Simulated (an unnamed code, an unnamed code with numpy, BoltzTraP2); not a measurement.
# KBeBr3 (invented, started as perovskite): band edges, effective masses and transport, part 4 of 4

Wanted: the gap, valleys, effective masses and constant-relaxation-time transport of KBeBr3 (invented, started as perovskite).

unnamed code; DFT LDA, scalar-relativistic, plane waves, PAW.

So far, gap on the ground-state mesh (eV): step 2 (a first look on a coarse mesh) 1.09; step 3 (relaxing cell and atoms, k-mesh 6×6×6, smearing width 0.02 eV) 1.07; step 6 (k-mesh 6×6×6, smearing width 0.01 eV, other band count) 1.07. Also hole density-of-states mass at 300 K (m_e): step 7 (transport from the interpolated bands) 3.81.

## 8. BoltzTraP2

A public code on the same bands checks the own sums.

This step: DFT LDA, scalar-relativistic, plane waves, PAW; rigid bands, constant relaxation time (BoltzTraP2 26.3.1).

Run with:

```bash
> btp2 -vv -n 4 interpolate -m 8 -e -0.1 -E 0.1 boltztrap.boltztrap
> btp2 -vv -n 4 integrate interpolation.bt2 300:1000:300
```

Numbers of over 12 decimals in the logs are rounded to 6 here.

The program printed:

```text
[... loader messages cut ...]
INFO    │ successfully loaded a VASP calculation
INFO    │ Fermi energy: 0.185126
INFO    │ Number of independent second-order linear response tensors: 1
INFO    │ Nvalence (before BANDANA) = 32.0
INFO    │ BANDANA output
INFO    │ 10 0.039857 0.119203 True
INFO    │ 11 0.060985 0.127228 True
INFO    │ 12 0.077022 0.127228 True
INFO    │ 13 0.091480 0.165466 True
INFO    │ 14 0.119299 0.165466 True
INFO    │ 15 0.126745 0.165466 True
INFO    │ 16 0.204782 0.328065 True
INFO    │ Nvalence (after BANDANA chops off low and high lying bands) = 12.0
INFO    │ there are 56 irreducible k points in the input
INFO    │ 448 irreducible k points have been requested
INFO    │ 48 unique rotations
INFO    │ 21504 total k points in the sphere
INFO    │ 605 irreducible k points have been generated
INFO    │ the interpolation took 0.0405 s
INFO    │ about to save the results to <dir>
INFO    │ saving the results took 0.0305 s
INFO    │ successfully loaded a BT2 calculation
INFO    │ Fermi energy: 0.185126
INFO    │ sucessfully loaded interpolation.bt2
INFO    │ rebuilding the bands took 0.174 s
INFO    │ computing the DOS took 0.161 s
INFO    │ smoothing the DOS took 0.000647 s
INFO    │ Temperatures: [300. 600. 900.]
INFO    │ Fermi level from DFT: 0.185126
INFO    │ Refined Fermi level: 0.185223
INFO    │ Intrinsic chemical potential for each T: [0.18522272 0.18522272 0.18522272]
INFO    │ Chemical potentials: [0.06637086 0.06684531 0.06731977 0.06779423 0.06826869 0.06874315
INFO    │  ...
INFO    │ computing the FD moments took 0.126 s
INFO    │ trace output file: interpolation.trace
INFO    │ conductivity/seebeck output file: interpolation.condtens
INFO    │ Hall coefficient output file: interpolation.halltens
INFO    │ JSON output file: interpolation.btj
```

The job ended after 3.4 s (4 threads of Arm Neoverse V2, shared host; peak memory 0.54 GiB; 3.8 s of CPU time).

Resolved: 1.6 or more steps of the interpolation mesh to the thermal or Fermi wavevector, and some 400 points in the thermal shell; interpolated between the rows of .condtens and .halltens to the stated doping; x, y and z agree. Transport, by row:

```
T (K)  doping (cm^-3, + holes)  mu - E_VBM (eV)  S x (uV/K)  sigma/tau x (1/(Ω m s))  kappa_e/tau x (W/(m K s))  R_H xyz, B along z (cm³/C)  resolved by the mesh
  300                 -1.00e21            1.915       -19.9                  5.11e19                    4.31e14                    -0.00656                   yes
  300                 -3.00e20            1.505       -18.6                  1.86e19                    1.36e14                     -0.0208                    no
  300                 -1.00e20            1.302       -55.3                  7.24e18                    5.12e13                     -0.0628                    no
  300                 -3.00e19            1.176       -92.5                  2.48e18                    1.57e13                      -0.208                    no
  300                 -1.00e19            1.111        -158                  8.47e17                    5.21e12                      -0.642                    no
  300                 -1.00e18            1.033        -332                  8.91e16                    5.20e11                        -6.3                    no
  300                  1.00e18           0.1355       664.9                  2.66e16                    1.36e11                        5.56                   yes
  300                  1.00e19           0.0755       466.8                  2.66e17                    1.37e12                       0.555                   yes
  300                  3.00e19           0.0461       372.7                  7.99e17                    4.11e12                       0.184                   yes
  300                  1.00e20           0.0115       270.9                  2.67e18                    1.39e13                      0.0547                   yes
  300                  3.00e20           -0.026       182.3                  7.93e18                    4.27e13                      0.0179                   yes
  300                  1.00e21          -0.0873        95.8                  2.52e19                    1.49e14                     0.00515                   yes
  600                 -1.00e21            1.911       -29.2                  5.47e19                    8.13e14                    -0.00596                   yes
  600                 -3.00e20            1.499       -51.9                  1.86e19                    2.69e14                     -0.0206                   yes
  600                 -1.00e20            1.289       -90.7                  7.11e18                    9.43e13                     -0.0629                    no
  600                 -3.00e19            1.153      -157.6                  2.34e18                    2.83e13                      -0.211                    no
  600                 -1.00e19            1.071      -239.2                  8.06e17                    9.28e12                      -0.636                   yes
  600                 -1.00e18           0.9393      -430.3                  8.21e16                    9.23e11                       -6.36                   yes
  600                  1.00e18           0.3242       740.7                  2.51e16                    2.37e11                        5.19                   yes
  600                  1.00e19           0.2048       542.5                  2.51e17                    2.37e12                       0.519                   yes
  600                  3.00e19           0.1473         448                  7.53e17                    7.12e12                       0.173                   yes
  600                  1.00e20           0.0826       344.9                  2.50e18                    2.39e13                      0.0516                   yes
  600                  3.00e20           0.0188         252                  7.45e18                    7.26e13                       0.017                   yes
  600                  1.00e21          -0.0681       154.5                  2.41e19                    2.54e14                     0.00493                   yes
  900                 -1.00e21            1.906       -41.3                  5.50e19                    1.17e15                    -0.00588                   yes
  900                 -3.00e20            1.488       -77.7                  1.86e19                    3.87e14                     -0.0205                   yes
  900                 -1.00e20            1.269      -128.3                  6.91e18                    1.33e14                     -0.0629                   yes
  900                 -3.00e19            1.115      -208.2                  2.22e18                    3.99e13                      -0.212                   yes
  900                 -1.00e19             1.01      -294.5                  7.60e17                    1.33e13                      -0.636                   yes
  900                 -1.00e18           0.8241        -476                  7.92e16                    2.59e12                       -6.13                   yes
  900                  1.00e18           0.5289       672.8                  2.62e16                    4.16e12                        2.85                   yes
  900                  1.00e19           0.3518       583.9                  2.39e17                    3.75e12                       0.484                   yes
  900                  3.00e19            0.266       490.5                  7.16e17                    1.01e13                       0.162                   yes
  900                  1.00e20           0.1705       387.2                  2.38e18                    3.35e13                      0.0484                   yes
  900                  3.00e20           0.0791       293.5                  7.10e18                    1.02e14                       0.016                   yes
  900                  1.00e21          -0.0361       193.4                  2.31e19                    3.51e14                     0.00462                   yes
```

Where its mesh resolves the carriers it lies within 7 µV/K of the own sums, in the mean over directions.

## 9. Transport again, with the gap or the interpolation changed

Another number of star functions tests whether the interpolation has settled.

This step: DFT LDA, scalar-relativistic, plane waves, PAW (unnamed code with numpy post-processing).

Numbers from this step:

```
hole density-of-states mass at 300 K     : 3.85 m_e, all valleys
electron density-of-states mass at 300 K : 0.3 m_e, all valleys; rough where light
```

Mean of the diagonal. The Seebeck coefficient by n-type doping:

```
n-type doping (cm^-3)  300 K (μV/K)  600 K (μV/K)  900 K (μV/K)
               1.0e17             -          -630          -401
               1.0e18             -          -432          -478
               3.0e18             -          -339          -395
               1.0e19             -          -241          -296
               3.0e19             -             -          -209
               1.0e20             -         -89.4          -128
               3.0e20         -25.6         -52.2         -77.4
               1.0e21         -26.1         -29.6             -
```

Mean of the diagonal. Seebeck coefficient against p-type doping:

```
p-type doping (cm^-3)  300 K (μV/K)  600 K (μV/K)  900 K (μV/K)
               1.0e17           864           933         -87.7
               1.0e18           666           740           674
               3.0e18           571           645           675
               1.0e19           467           541           583
               3.0e19           373           447           490
               1.0e20           271           344           386
               3.0e20           182           251           293
               1.0e21          93.4           153           193
```

The hot, lightly doped rows show conduction by both carriers. Its onset is set by the gap, which a semilocal level does not get right.

Settings: bands on 10×10×10 points, 104 star functions (1 a point), sums on 40×40×40; no shift of the gap.

For p-type 1e18 cm⁻³ at 900 K the Seebeck coefficient goes from 674 to 674 µV/K.

## 10. Summary of results

```json
{
  "gap": "1.070 eV, indirect",
  "valence-band maximum": "R",
  "conduction-band minimum": "Γ",
  "electron masses (mₑ)": "0.3, 0.3, 0.3",
  "hole masses along [100], from the top branch down (mₑ)": "13.5, 0.455, 0.455",
  "hole masses along [111], from the top branch down (mₑ)": "1.23, 0.547, 0.547",
  "Seebeck coefficient at 300 K, n-type 1e19 cm⁻³ (x, y, z)": "-156, -156, -156 µV/K",
  "Seebeck coefficient at 300 K, p-type 1e19 cm⁻³ (x, y, z)": "467, 467, 467 µV/K"
}
```

**Reading.** KBeBr3 (invented, started as perovskite) has an indirect gap of 1.07 eV at this level, from R to Γ, with conductivity masses of 0.3 mₑ (from the curvature) for electrons and 1.1 mₑ (thermal average) for holes. The conduction valley is nearly isotropic. The valence top is 3-fold degenerate, so holes have several branches whose masses depend on direction. Spin–orbit coupling, left out here, would split a branch off, which lowers the hole density of states and the p-type Seebeck coefficient. At 1e20 cm⁻³ and 300 K the power factor over τ is larger for holes, by a factor of 13; equal relaxation times are assumed, which favours heavy bands. At low doping and high temperature, carriers excited across this gap cut the Seebeck coefficient and raise the Lorenz number. BoltzTraP2 and the finer own interpolation differ by 0 µV/K in the median over 28 shared points, 6 at most. Between 1e17 and 1e18 cm⁻³ the Seebeck coefficient of holes falls by 198 µV/K, the (k/e) ln 10 = 198 µV/K a decade of a non-degenerate gas. Semilocal functionals usually give gaps that are too small, and light masses that are too light along with them. Spin–orbit coupling is left out, which can shift and split bands of the heavier elements. The structure was built on a prototype and is not known to exist; its stability against other structures was not tested. A zone-centre mode is imaginary: this structure is unstable and would distort.

[Launcher and loader lines and one remark on files are left out of these logs.]

[Logs are printed without paths, hosts, clocks, repeated set-up lines and the standing remarks that a program may print on its own settings, such as how far it seeks lower states.]

[Hosts, paths, dates, database ids (printed as entryN), source tags and the programs' standing remarks are cut or masked in the printed files.]
